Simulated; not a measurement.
# AlAs (honeycomb monolayer): band gap by G0W0 on PBE, part 2 of 2

Wanted: the gap of AlAs (honeycomb monolayer) with a many-body correction, and the time that it takes.

PBE, then G0W0 on it, plane waves, PAW. Known limits of the many-body steps: finite bands, screening cutoff and k mesh; no spin-orbit coupling in G0W0; screening cutoff under 40 eV in some runs.

So far. Step 2 (Bands along the symmetry lines): Over mesh and path the gap is 1.698 eV, from k = (0.333, 0.333, 0.000) to k = Γ. The least direct gap found is 2.160 eV, at k = (0.333, 0.333, 0.000). The program's warnings for this run: xc potential rough in thin density. Step 3 (The quasiparticle correction): Over 6 of 7 irreducible mesh points the G0W0 gap is 3.178 eV, from k = (0.333, 0.333, 0.000) to k = Γ. The PBE gap of this run on the mesh is 1.698 eV.

In doubt: masses and optical values from hybrid runs of this build are listed as unsure (in some of the runs), which bears on the screening that GW takes from such a start.

## 4. Spin-orbit coupling in PBE

This run has two-component orbitals with spin-orbit coupling.

This step: DFT, PBE with spin-orbit coupling, plane waves, PAW; PAW set soft_1.

File input.yaml:

```yaml
crystal:
  lattice:
    - [4.0571401681, 0.0, 0.0]
    - [-2.0285700841, 3.5135864523, 0.0]
    - [0.0, 0.0, 24.1]
  atoms:
    - { symbol: Al, position: [0.3333333333, 0.6666666667, 0.4909460612] }
    - { symbol: As, position: [0.6666666667, 0.3333333333, 0.5090539388] }
  periodic: [true, true, false]
kpoints:
  mp_grid: { grid: [6, 6, 1] }
  band_path:
    path:
      - [0, 0, 0]
      - [0.5, 0, 0]
      - [0.3333333333333, 0.3333333333333, 0]
      - [0, 0, 0]
    npoints: 10
hamiltonian:
  xc: pbe
  pseudopotentials: { kind: paw_fr, paw: { folder: soft_1 } }
scf:
  occupations: { method: fixed }
  n_extra_bands: 8
magnetization:
  noncollinear: true
  spin_orbit: true
output:
  eigenvalues: true
```

On the command line:

```
dft run input.yaml --threads 8 --pin off --max-ram 17510MiB --backend cpu --events-out ev --progress --plain --runs-dir out
```

Numbers of over 12 decimals in the logs are rounded to 6 here.

The log of the run:

```text
[...]
non-collinear run that drives no moment, with spin-orbit: no starting moment large enough to seed its density (crystal.atoms[].spin), no starting occupations that ask for one, no magnetisation constraint and no magnetic field, so the semilocal B_xc is pinned to zero
Crystal: 2 atoms, lattice volume = 343.548 Å³
Basis set: ecut = 420 eV, 6681 PW (Γ)
Bands: 26, of which v1, the nominal top of the filled ones, is band 18 counted from 1 (17 counted from 0)
Symmetry: 6 space group operations + 6 with time reversal
[...]
k-points: 7 of 36 (time reversal used)
Projection manifold: j_resolved (fully-relativistic pseudo-atomic orbitals)
[...]
SCF iter   1: F=—  HF=-5394.205332 eV  |F-HF|=—  |Δ(HF+E_count)|=         —  Δρ=1.58e-2  dr2=1.75e0  dr2_m=0.00e0 (ungated)  ethr=3.10e-3  |M|=0.00e0 ∫|m|=0.00e0 μB  |m|>n=0.0e0 m-floor=0.0e0 τ_xc=0.0e0  β_m=0.30  ⟨swp⟩=8.3  Hψ=912  notcnv=0  defer=26
[...]
SCF iter   9: F=-5393.737871 eV  HF=-5393.737871 eV  |F-HF|=1.10e-8  |Δ(HF+E_count)|=   4.22e-9  Δρ=8.41e-7  dr2=1.35e-8  dr2_m=0.00e0 (ungated)  ethr=5.56e-10  |M|=0.00e0 ∫|m|=0.00e0 μB  |m|>n=0.0e0 m-floor=0.0e0 τ_xc=0.0e0  ⟨swp⟩=2.0  Hψ=336  notcnv=0
SCF 1 converged in 9 iterations: F = -5393.737871 eV  dr2 = 1.35e-8
[...]
SCF converged after 9 iterations
Magnetization: |M| = 0.0000 μB,  M = (+0.0000, +0.0000, +0.0000) μB
Absolute magnetization: 0.0000 μB (∫|m|)
  site 0: m = (+0.0000, +0.0000, +0.0000) μB, |m| = 0.0000 μB  (R = 0.98 Å)
  site 1: m = (+0.0000, +0.0000, +0.0000) μB, |m| = 0.0000 μB  (R = 0.98 Å)
Free energy (F): -5393.737871 eV
[...]
Internal energy: -5393.737871 eV  (E = F + TS)
E sigma→0 (E₀):  -5393.737871 eV
Fermi energy:    -5.190367 eV
[...]
--- Band table (eV; the first three rows and the last of 7) ---
  k-point 0: bands = [... 14 lower, -5.8656, -5.8656, -5.6846, -5.6846, -3.4915, -3.4915, -1.4591 (-1.4594°), -1.4591 (-1.4594°), ... 4 higher]
  k-point 1: bands = [... 14 lower, -6.8143, -6.7151, -6.1134, -6.1045, -2.5379, -2.4803, -1.3186 (-1.3186°), -1.3181 (-1.3181°), ... 4 higher]
  k-point 2: bands = [... 14 lower, -6.6484, -6.6437, -6.1431, -6.1170, -2.7559, -2.7264, -1.9789, -1.9638, ... 4 higher]
  k-point 6: bands = [... 14 lower, -8.4514, -8.3462, -5.1939, -5.1904, -3.0391, -3.0234, -0.1671, -0.1478, ... 4 higher]
  ° read free of the cell's end (the report's vacuum.weakly_bound_levels)
```

The job ended after 8.8 s (8 threads of Arm Neoverse V1, shared host; peak memory 1.3 GiB; 65 s of CPU time).

This step gave:

```yaml
filled_bands: 18
gap: 1.699 eV
valence_top_at: K
conduction_bottom_at: Γ
least_direct_gap: 2.151 eV
cell_height: 24.1 Å
thickness_between_outer_atoms: 0.4364 Å
ionisation_potential_top_face: 5.579 eV
electron_affinity_top_face: 3.881 eV
```

Over mesh and path the gap is 1.699 eV, from k = (0.333, 0.333, 0.000) to k = Γ. The least direct gap found is 2.151 eV, at k = (0.333, 0.333, 0.000). PBE+SOC against PBE: 1.699 − 1.698 = +0.001 eV, with the same mesh, set of files (read in its fully relativistic form for the spin-orbit run) and cutoff, and both edges at the same k points.

## 5. The runs together

Each gap is the least one over the points named; times are wall times on shared hosts, not benchmarks. A G0W0 time includes the run's own self-consistent start. Rows marked * are further runs, not shown as steps, whose inputs differ from the G0W0 step on the same start in the columns given; solver thresholds can differ too.

```tsv
level	mesh	files, cutoff	bands summed, screening	points	gap (eV)	valence top	conduction bottom	least direct gap (eV)	time
PBE	6×6×1	soft_1 PAW, 420 eV	-	mesh and path	1.698	(0.333, 0.333, 0.000)	Γ	2.160	1.7 s
PBE+SOC	6×6×1	soft_1 PAW, 420 eV	-	mesh and path	1.699	(0.333, 0.333, 0.000)	Γ	2.151	8.8 s
G0W0@PBE*	6×6×1	soft_1 PAW, 420 eV	118, 27 eV	6 of 7 irreducible mesh points	3.071	(0.333, 0.333, 0.000)	Γ	3.226	11 s
G0W0@PBE*	6×6×1	soft_1 PAW, 420 eV	318, 54 eV	6 of 7 irreducible mesh points	3.143	(0.333, 0.333, 0.000)	Γ	3.309	55 s
G0W0@PBE	6×6×1	soft_1 PAW, 420 eV	675, 90 eV	6 of 7 irreducible mesh points	3.178	(0.333, 0.333, 0.000)	Γ	3.409	4.6 min
G0W0@PBE*	6×6×1	soft_1 PAW, 420 eV	1232, 135 eV	6 of 7 irreducible mesh points	3.180	(0.333, 0.333, 0.000)	Γ	3.467	23 min
G0W0@PBE*	3×3×1	soft_1 PAW, 420 eV	318, 54 eV	all 3 irreducible mesh points	2.815	(0.333, 0.333, 0.000)	Γ	2.950	18 s
```

## 6. What came out

```yaml
pbe_gap_over_mesh_and_path: 1.698 eV, from k = (0.333, 0.333, 0.000) to k = Γ
g0w0_pbe_gap_over_6_of_7_irreducible_mesh_points: 3.178 eV, from k = (0.333, 0.333, 0.000) to k = Γ
pbe_soc_gap_over_mesh_and_path: 1.699 eV
estimated_limit_in_bands_and_cutoff_on_this_mesh: 3.182 eV
gw_settings: 6×6×1 mesh, 666 empty bands, screening to 90 eV, PAW set soft_1 files
known_limits: finite bands, screening cutoff and k mesh; no spin-orbit coupling in G0W0; screening cutoff under 40 eV in some runs
```

In words: Over 6 of 7 irreducible mesh points the G0W0 gap is 3.178 eV, from k = (0.333, 0.333, 0.000) to k = Γ. The PBE gap of this run on the mesh is 1.698 eV. The two states that bound the G0W0 gap lie that far apart at the start, so the correction of the gap is 3.178 − 1.698 = +1.480 eV. The valence state moves by −6.038 − (−5.192) = −0.846 eV and the conduction state by −2.860 − (−3.493) = +0.633 eV, on the run's own scale; with 118 bands the edge states move by −0.409 and +0.964 eV, so the split between the edges depends on the bands and cutoff. Both edges that PBE shows over mesh and path lie at k points where levels were corrected. Levels at other points were not corrected, so a lower G0W0 gap elsewhere in the zone is not ruled out. From 118 bands and 27 eV to 1232 bands and 135 eV the gap moves by 3.180 − 3.071 = +0.109 eV (rung by rung 3.071, 3.143, 3.178, 3.180 eV); bands and screening cutoff rise together, so their parts are not told apart. A line in one over the bands through the two highest rungs gives 3.180 + (3.180 − 3.178) × 675 / (1232 − 675) = 3.182 eV, and through the pair below 3.178 + (3.178 − 3.143) × 318 / (675 − 318) = 3.209 eV. The two agree within 0.03 eV and the same two states bound the gap in each rung, so 3.182 eV is taken as an estimate of the limit on this mesh. With the 3×3×1 mesh in place of the 6×6×1 mesh and all else as in the G0W0@PBE row with 318 bands, the gap differs by 2.815 − 3.143 = −0.328 eV, and that of the start by 1.684 − 1.698 = −0.014 eV. G0W0 on other starts in this series, not shown as steps and not all at these settings: 3.700 eV on HSE06 (6×6×1, soft_1 PAW, 318 bands, 54 eV). PBE+SOC against PBE: 1.699 − 1.698 = +0.001 eV, with the same mesh, set of files (read in its fully relativistic form for the spin-orbit run) and cutoff, and both edges at the same k points. What spin-orbit coupling does to the G0W0 levels was not computed, so no sum with the G0W0 gap is formed. The G0W0 runs are scalar-relativistic. G0W0 is shown with one set of atomic data (soft_1 PAW), so the error from the files is not known here. A screening cutoff under 40 eV is crude: G0W0@PBE with 118 bands at 27 eV.

[Paths, hosts, dates, memory and timing lines, banners, echoed tables and standing remarks are left out of the program output.]

[Logs are printed without paths, hosts, clocks, repeated set-up lines and the standing remarks that a program may print on its own settings, such as how far it seeks lower states.]

[Runs of the session that timed out or met a known fault of the program may be left out.]

[Cells called generated may have been cut or substituted from an entry of the Crystallography Open Database or the Materials Project.]

[Hosts, paths, dates, database ids (printed as entryN), source tags and the programs' standing remarks are cut or masked in the printed files.]
